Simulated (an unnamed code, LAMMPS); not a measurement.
# Gaps and forces of Al2O3 with crystalline order left by the classical run (115 atoms) up the ladder of functionals, part 3 of 4

Aim: see how levels and forces of Al2O3 with crystalline order left by the classical run (115 atoms) change from semilocal to hybrid functionals, and at what cost.

unnamed code; Kohn-Sham DFT, PBE, PAW (set soft_2), plane waves.

The cell: 46 Al and 69 O. The quench rate of 25 K/ps far exceeds what a furnace or splat quench reaches. The network of bonds at the start is that of the classical potential that made the cell. Only the Γ point is sampled, in a cell whose shortest periodic width is 11 Å.

So far. Step 6 (Functional LDA): Forces differ from the reference by 106 meV/Å r.m.s., 11 % of their size; the pressure by -9.8 GPa and the gap by -0.13 eV. Step 7 (Functional HSE06, support functions): Forces differ from the reference by 97 meV/Å r.m.s., 10 % of their size; the pressure by -6.1 GPa and the gap by +1.7 eV. It took 14 min and 13 cycles; the reference's time can't be set against it, since the two runs asked for unlike analyses.

## 8. Functional PBE0

PBE0 mixes in a quarter of exact exchange at all ranges.

This step: Kohn-Sham DFT, PBE0, PAW (set soft_2), plane waves (unnamed code).

Contents of input.yaml:

```yaml
crystal:
  lattice:
    - [10.62827, 0.0, 0.0]
    - [0.0, 10.62827, 0.0]
    - [0.0, 0.0, 10.62827]
  atoms:
    [... the 115 atom lines of step 3 ...]
kpoints:
  mp_grid: { grid: [1, 1, 1] }
hamiltonian:
  xc: pbe0
scf:
  occupations: { method: fixed }
output:
  forces: true
  stress: true
  populations: true
  dos:
    method: { smearing: { sigma: 0.08 } }
    de: 0.1
    projected: { site_lists: { Al: [Al], O: [O] } }
  eigenvalues: true
```

The run is started by

```bash
$ dft run input.yaml --threads 4 --pin off --max-ram 15872MiB --backend cpu --events-out ev --progress --plain --runs-dir out
```

Numbers of over 12 decimals in the logs are rounded to 6 here.

The program printed:

```text
[...]
Crystal: 115 atoms, lattice volume = 1200.571 Å³
Basis set: ecut = 420 eV, 23583 PW (Γ), exchange–correlation on 144×144×144 points (8 copies of the dense FFT grid, shifted against one another)
Bands: 391, of which v1, the nominal top of the filled ones, is band 276 counted from 1 (275 counted from 0)
Symmetry: 1 space group operations
[...]
k-points: 1
[...]
SCF iter   1: F=—  HF=-64027.502755 eV  |F-HF|=—  |Δ(HF+E_count)|=         —  Δρ=2.61e-3  dr2=1.29e-1  ethr=1.77e-3  ⟨swp⟩=11.0  Hψ=2247  notcnv=0
[...]
SCF iter   4: F=-64027.517912 eV  HF=-64027.517739 eV  |F-HF|=1.72e-4  |Δ(HF+E_count)|=   3.94e-3  Δρ=2.96e-4  dr2=6.34e-4  ethr=6.02e-7  ⟨swp⟩=4.0  Hψ=1060  notcnv=0
SCF 1 stopped early in 4 iterations: F = -64027.517912 eV  dr2 = 6.34e-4
[...]
Frozen-core exchange: fock
SCF iter   1: F=—  HF=-64056.717571 eV  |F-HF|=—  |Δ(HF+E_count)|=         —  Δρ=6.48e-3  dr2=3.68e-1  ethr=1.15e-6  ⟨swp⟩=11.0  Hψ=2312  notcnv=0
[...]
SCF iter   5: F=—  HF=-64056.807249 eV  |F-HF|=—  |Δ(HF+E_count)|=   3.71e-3  Δρ=2.28e-4  dr2=6.21e-4  ethr=4.68e-8  ⟨swp⟩=5.0  Hψ=1398  notcnv=0
SCF iter   6: F=-64056.807095 eV  HF=-64056.807105 eV  |F-HF|=1.00e-5  |Δ(HF+E_count)|=   1.44e-4  Δρ=3.27e-5  dr2=4.45e-5  ethr=4.68e-8  ⟨swp⟩=4.0  Hψ=1214  notcnv=0
SCF 2 stopped early in 6 iterations: F = -64056.807095 eV  dr2 = 4.45e-5
[...]
hybrid outer 1: dexx = +2.475e-1 eV, tail = 2.77e-4 eV
Frozen-core exchange: fock
SCF iter   1: F=—  HF=-64056.806073 eV  |F-HF|=—  |Δ(HF+E_count)|=         —  Δρ=5.38e-5  dr2=2.92e-5  ethr=2.51e-7  ⟨swp⟩=7.0  Hψ=1048  notcnv=0
[...]
SCF iter   5: F=—  HF=-64056.806072 eV  |F-HF|=—  |Δ(HF+E_count)|=   5.37e-8  Δρ=1.47e-6  dr2=1.86e-8  ethr=3.07e-12  ⟨swp⟩=13.0  Hψ=1536  notcnv=0
SCF iter   6: F=-64056.806072 eV  HF=-64056.806072 eV  |F-HF|=8.73e-11  |Δ(HF+E_count)|=   5.01e-9  Δρ=2.01e-7  dr2=4.04e-10  ethr=4.05e-12 (applied; sched 3.07e-12)  ⟨swp⟩=3.0  Hψ=970  notcnv=0
SCF 3 converged in 6 iterations: F = -64056.806072 eV  dr2 = 4.04e-10
[...]
Free energy (F): -64056.806072 eV
Frozen-core exchange: fock
[...]
Internal energy: -64056.806072 eV  (E = F + TS)
E sigma→0 (E₀):  -64056.806072 eV
Fermi energy:    4.311320 eV
[...]
Σ components = -64056.806072   (vs F -64056.806072, Δ=7.28e-12)
--- Forces (eV/Å), atoms counted from 1 ---
  atom   1  Al     0.24245175     0.11288154    -0.04436384
  atom   2  Al    -0.87404455     0.76505409    -0.93832253
  atom   3  Al     0.88399450     0.17153880     0.85662416
  atom   4  Al     0.55852954    -0.81782368     0.31906790
[...]
atom 115  O      0.46436995    -0.62565483    -1.01009764
  max |Σ_I F_I| component: 8.16e-4 eV/Å
--- Stress (GPa, compression-positive) ---
       10.864731       1.172014       0.098040
        1.172009       8.369251       0.259840
        0.098036       0.259829       3.505202
  P = ⅓ Tr σ = 7.5797 GPa (75.797 kbar)
--- Band table (eV) ---
[...]
--- Löwdin populations: 115 sites ---
  site symbol       q [e]
     0     Al      1.6204
     1     Al      1.6176
     2     Al      1.5675
[...]
114      O      6.8599
  spilling = 0.008888 (of n_electrons = 552.000000)
```

Wall time 3.8 min (4 threads of Intel Xeon Platinum 8259CL at 2.50GHz (Skylake/Cascade Lake), shared host); peak memory 4 GiB; 14 min of CPU time.

Forces differ from the reference by 98 meV/Å r.m.s., 10 % of their size; the pressure by -6.1 GPa and the gap by +2.5 eV. It took 3.8 min and 16 cycles; the reference's time can't be set against it, since the two runs asked for unlike analyses.

## 9. Functional PBEsol

PBEsol restores the gradient expansion of exchange for slowly varying densities and usually gives shorter bonds in solids than PBE.

This step: Kohn-Sham DFT, PBEsol, PAW (set soft_2), plane waves (unnamed code).

Edit input.yaml of step 8 so:

```diff
@@ -10,3 +10,3 @@
 hamiltonian:
-  xc: pbe0
+  xc: pbesol
 scf:
```

The program printed:

```text
[...]
Crystal: 115 atoms, lattice volume = 1200.571 Å³
Basis set: ecut = 420 eV, 23583 PW (Γ), exchange–correlation on 144×144×144 points (8 copies of the dense FFT grid, shifted against one another)
Bands: 391, of which v1, the nominal top of the filled ones, is band 276 counted from 1 (275 counted from 0)
Symmetry: 1 space group operations
[...]
k-points: 1
[...]
SCF iter   1: F=—  HF=-62980.059148 eV  |F-HF|=—  |Δ(HF+E_count)|=         —  Δρ=1.34e-2  dr2=1.76e0  ethr=1.77e-3  ⟨swp⟩=5.0  Hψ=1419  notcnv=0  defer=111
[...]
SCF iter   9: F=—  HF=-62979.525041 eV  |F-HF|=—  |Δ(HF+E_count)|=   1.04e-6  Δρ=5.22e-6  dr2=2.62e-7  ethr=1.81e-11  ⟨swp⟩=23.0  Hψ=2732  notcnv=0
SCF iter  10: F=-62979.525041 eV  HF=-62979.525041 eV  |F-HF|=3.11e-8  |Δ(HF+E_count)|=   4.44e-8  Δρ=1.31e-6  dr2=2.31e-8  ethr=1.81e-11  ⟨swp⟩=3.0  Hψ=1234  notcnv=0
SCF 1 converged in 10 iterations: F = -62979.525041 eV  dr2 = 2.31e-8
[...]
SCF converged after 10 iterations
Free energy (F): -62979.525041 eV
[...]
Internal energy: -62979.525041 eV  (E = F + TS)
E sigma→0 (E₀):  -62979.525041 eV
Fermi energy:    5.859525 eV
[...]
Σ components = -62979.525041   (vs F -62979.525041, Δ=0.00e0)
--- Forces (eV/Å), atoms counted from 1 ---
  atom   1  Al     0.21674406     0.06403306    -0.04748722
  atom   2  Al    -0.79291795     0.76058758    -0.93698718
  atom   3  Al     0.89460200     0.23320562     0.85917648
  atom   4  Al     0.51772428    -0.83829118     0.41694714
[...]
atom 115  O      0.54410094    -0.68880271    -0.93071509
  max |Σ_I F_I| component: 9.56e-5 eV/Å
--- Stress (GPa, compression-positive) ---
       12.896345       1.089172       0.107282
        1.089170      10.407900       0.111297
        0.107279       0.111291       5.356435
  P = ⅓ Tr σ = 9.5536 GPa (95.536 kbar)
--- Band table (eV) ---
[...]
--- Löwdin populations: 115 sites ---
  site symbol       q [e]
     0     Al      1.6941
     1     Al      1.6922
     2     Al      1.6436
[...]
114      O      6.8113
  spilling = 0.008737 (of n_electrons = 552.000000)
```

Wall time 16 s (4 threads); peak memory 1.6 GiB.

Forces differ from the reference by 33 meV/Å r.m.s., 3.5 % of their size; the pressure by -4.1 GPa and the gap by -0.10 eV.

## 10. Functional B3LYP

B3LYP mixes in a fifth of exact exchange at all ranges, with LYP correlation.

This step: Kohn-Sham DFT, B3LYP, PAW (set soft_2), plane waves (unnamed code).

Edit input.yaml of step 9 so:

```diff
@@ -10,3 +10,3 @@
 hamiltonian:
-  xc: pbesol
+  xc: b3lyp
 scf:
```

The program printed:

```text
[...]
Crystal: 115 atoms, lattice volume = 1200.571 Å³
Basis set: ecut = 420 eV, 23583 PW (Γ), exchange–correlation on 144×144×144 points (8 copies of the dense FFT grid, shifted against one another)
Bands: 391, of which v1, the nominal top of the filled ones, is band 276 counted from 1 (275 counted from 0)
Symmetry: 1 space group operations
[...]
k-points: 1
[...]
SCF iter   1: F=—  HF=-64317.853223 eV  |F-HF|=—  |Δ(HF+E_count)|=         —  Δρ=1.70e-2  dr2=2.38e0  ethr=1.77e-3  ⟨swp⟩=11.0  Hψ=2218  notcnv=0
[...]
SCF iter   4: F=—  HF=-64317.166813 eV  |F-HF|=—  |Δ(HF+E_count)|=   3.60e-3  Δρ=6.80e-4  dr2=3.40e-3  ethr=1.52e-6  ⟨swp⟩=4.0  Hψ=1022  notcnv=0
SCF iter   5: F=-64317.167037 eV  HF=-64317.167034 eV  |F-HF|=3.25e-6  |Δ(HF+E_count)|=   2.21e-4  Δρ=1.06e-4  dr2=8.53e-5  ethr=6.16e-7  ⟨swp⟩=3.0  Hψ=1089  notcnv=0
SCF 1 stopped early in 5 iterations: F = -64317.167037 eV  dr2 = 8.53e-5
[...]
Frozen-core exchange: fock
SCF iter   1: F=—  HF=-64366.965250 eV  |F-HF|=—  |Δ(HF+E_count)|=         —  Δρ=5.41e-3  dr2=2.75e-1  ethr=1.55e-7  ⟨swp⟩=12.0  Hψ=2606  notcnv=0
[...]
SCF iter   5: F=—  HF=-64366.971511 eV  |F-HF|=—  |Δ(HF+E_count)|=   1.59e-3  Δρ=1.35e-4  dr2=2.56e-4  ethr=1.55e-7  ⟨swp⟩=4.0  Hψ=1323  notcnv=0
SCF iter   6: F=-64366.972312 eV  HF=-64366.972323 eV  |F-HF|=1.13e-5  |Δ(HF+E_count)|=   8.12e-4  Δρ=5.25e-5  dr2=2.78e-5  ethr=3.03e-8  ⟨swp⟩=6.0  Hψ=1327  notcnv=0
SCF 2 stopped early in 6 iterations: F = -64366.972312 eV  dr2 = 2.78e-5
[...]
hybrid outer 1: dexx = +1.255e-1 eV, tail = 1.51e-4 eV
Frozen-core exchange: fock
SCF iter   1: F=—  HF=-64366.971915 eV  |F-HF|=—  |Δ(HF+E_count)|=         —  Δρ=3.60e-5  dr2=1.29e-5  ethr=1.37e-7  ⟨swp⟩=7.0  Hψ=916  notcnv=0
[...]
SCF iter   5: F=-64366.971913 eV  HF=-64366.971913 eV  |F-HF|=1.67e-9  |Δ(HF+E_count)|=   1.03e-8  Δρ=6.99e-7  dr2=5.86e-9  ethr=6.98e-12  ⟨swp⟩=4.0  Hψ=988  notcnv=0
SCF 3 converged in 5 iterations: F = -64366.971913 eV  dr2 = 5.86e-9
[...]
Free energy (F): -64366.971914 eV
Frozen-core exchange: fock
[...]
Internal energy: -64366.971914 eV  (E = F + TS)
E sigma→0 (E₀):  -64366.971914 eV
Fermi energy:    4.763205 eV
[...]
Σ components = -64366.971914   (vs F -64366.971914, Δ=-7.28e-12)
--- Forces (eV/Å), atoms counted from 1 ---
  atom   1  Al     0.17359333     0.10146959    -0.05819885
  atom   2  Al    -0.82221115     0.72927749    -0.88727769
  atom   3  Al     0.82504735     0.14151610     0.88656591
  atom   4  Al     0.56695635    -0.77215336     0.25254417
[...]
atom 115  O      0.45849460    -0.56572907    -1.01705725
  max |Σ_I F_I| component: 9.08e-4 eV/Å
--- Stress (GPa, compression-positive) ---
       13.555568       1.200711       0.125063
        1.200720      11.258607       0.266876
        0.125068       0.266890       6.311321
  P = ⅓ Tr σ = 10.3752 GPa (103.752 kbar)
--- Band table (eV) ---
[...]
--- Löwdin populations: 115 sites ---
  site symbol       q [e]
     0     Al      1.6077
     1     Al      1.6071
     2     Al      1.5601
[...]
114      O      6.8680
  spilling = 0.008556 (of n_electrons = 552.000000)
```

Elapsed: 3.7 min, on 4 threads; peak memory 4 GiB; 14 min of CPU time.

Forces differ from the reference by 115 meV/Å r.m.s., 12 % of their size; the pressure by -3.3 GPa and the gap by +2.1 eV. It took 3.7 min and 16 cycles; the reference's time can't be set against it, since the two runs asked for unlike analyses.

## 11. All settings compared

Each row is set against the plane-wave reference (Kohn-Sham DFT, PBE, PAW (set soft_2), plane waves; r.m.s. force component 0.961 eV/Å). Times are for 4 threads of Intel Xeon Platinum 8259CL at 2.50GHz (Skylake/Cascade Lake), shared host. The reference's time includes grids, which some other runs skip.

```tsv
run	Δ force, r.m.s. (meV/Å)	share of r.m.s. force (%)	Δ pressure (GPa)	Δ gap (eV)	cycles	time	host memory (GiB)
reference	-	-	-	-	10	20 s	1.6
functional HSE06	97.1	10.1	-6.03	1.71	15	3.7 min	4.0
functional r2SCAN (500 eV)	76.1	7.92	-5.62	0.608	9	39 s	3.3
functional LDA	106	11.0	-9.75	-0.128	10	15 s	1.6
functional HSE06, support functions	97.4	10.1	-6.06	1.71	13	14 min	12
functional PBE0	97.8	10.2	-6.11	2.46	16	3.8 min	4.0
functional PBEsol	33.4	3.48	-4.13	-0.101	10	16 s	1.6
functional B3LYP	115	12.0	-3.31	2.10	16	3.7 min	4.0
```

## 12. The reference in detail

The comparisons rest on this run, so its electronic structure is set out here.

Neighbours are counted within 2.48 Å (O-Al).

Length of the force by element and coordination:

```tsv
element	coordination	atoms	mean length of the force (eV/Å)	spread	least	most
Al	all	46	1.65	0.714	0.213	3.22
Al	4	25	1.89	0.675	1.01	3.22
Al	5	11	1.43	0.705	0.213	3.19
Al	6	10	1.28	0.570	0.415	2.25
O	all	69	1.42	0.683	0.354	3.30
O	2	7	2.25	0.632	1.21	3.24
O	3	47	1.31	0.584	0.354	2.97
O	4	15	1.36	0.727	0.596	3.30
```

Löwdin charges by element and coordination (they lack the spilled electrons, 0.041 e an atom on average):

```tsv
element	coordination	atoms	mean charge (e)	spread	least	most
Al	all	46	1.37	0.0397	1.28	1.43
Al	4	25	1.40	0.0173	1.36	1.43
Al	5	11	1.35	0.0236	1.32	1.39
Al	6	10	1.31	0.0203	1.28	1.35
O	all	69	-0.843	0.0229	-0.902	-0.792
O	2	7	-0.889	0.0086	-0.902	-0.875
O	3	47	-0.845	0.013	-0.881	-0.817
O	4	15	-0.817	0.0129	-0.836	-0.792
```

Density of states as counts of states in windows of 1 eV (from the Fermi level), total and the larger projections:

```tsv
from (eV)	to (eV)	total	O p	Al p	O s
-18	-17	52.0	0.2	8.4	41.7
-17	-16	18.2	0.1	2.4	15.1
-16	-15	2.0	0.0	0.3	1.6
-15	-8	0.0	0.0	0.0	0.0
-8	-7	13.1	9.9	0.9	0.2
-7	-6	43.3	32.8	3.7	1.0
-6	-5	52.2	40.8	6.8	1.3
-5	-4	61.5	50.9	7.3	1.2
-4	-3	71.4	63.1	5.7	1.0
-3	-2	77.4	71.9	3.3	0.7
-2	-1	62.5	59.5	1.6	0.4
-1	0	31.5	30.1	0.7	0.2
0	1	1.2	1.1	0.0	0.0
1	3	0.0	0.0	0.0	0.0
3	4	2.0	0.1	0.2	0.6
4	5	3.2	0.6	1.5	0.4
```

The curve was stored every 0.10 eV, coarse against its broadening of 0.08 eV, so these counts are rough.

With fixed occupations the program's Fermi level is the highest filled level; weight inside the gap is the broadening of levels at its edges.

Between -20 and -18 eV lie 66 more states.

The levels nearest the highest filled one (over half full), pooled over k-points and spins:

```tsv
level less the highest filled one (eV)	occupation
-0.642	2
-0.627	2
-0.531	2
-0.346	2
-0.170	2
0	2
3.61	0
4.92	0
4.95	0
5.50	0
5.55	0
5.77	0
```

Electrostatic potential energy in the bc plane at fractional x = 0.011, with atoms of Al and O within 0.2 Å of it. With pseudopotentials it is smooth inside the atoms' cores, unlike the true potential.

Ten even steps from '0' (-35 eV) to '9' (12 eV), each cell a mean:
```
899985676562016999999999866666
999997555773016889998887302789
999996678898666678886566202799
999950059999876678875556768999
999930049999887774356667899999
999974589999998840018888999999
688667899999999961048999999974
056565689998999875679999999710
155786589820388656568999887720
786565689700178568657888876776
998767899964698556566314877789
998547999999999866676001788899
995003999999999988888436999999
996104999999996348876678999999
999778999998872006756656899999
998888999987664137757755899999
976556898876567899865557899999
865775653366668999987778999999
865775620048889999852589999999
876556741279999999710179999999
887688998899999999842599998767
751158888899999999998999986565
640037655789999999999999975786
675575676577569999999999975665
```
Columns run along b (10.6 Å; values clipped at the 3rd and 97th percentile), rows up along c (10.6 Å). Atoms in or near the plane, at fractional coordinates: Al at (0.93, 0.05), Al at (0.24, 0.99), Al at (0.57, 0.59), Al at (0.12, 0.24), Al at (0.14, 0.64), O at (0.29, 0.22), O at (0.19, 0.82), O at (0.09, 0.07), O at (0.51, 0.38), O at (0.41, 0.96), O at (0.13, 0.46), O at (0.67, 0.17), O at (0.37, 0.61), O at (0.60, 0.75) and more.

[end of part 3 of 4]

[Logs are printed without paths, hosts, clocks, repeated set-up lines and the standing remarks that a program may print on its own settings, such as how far it seeks lower states.]

[Hosts, paths, dates, database ids (printed as entryN), source tags and the programs' standing remarks are cut or masked in the printed files.]
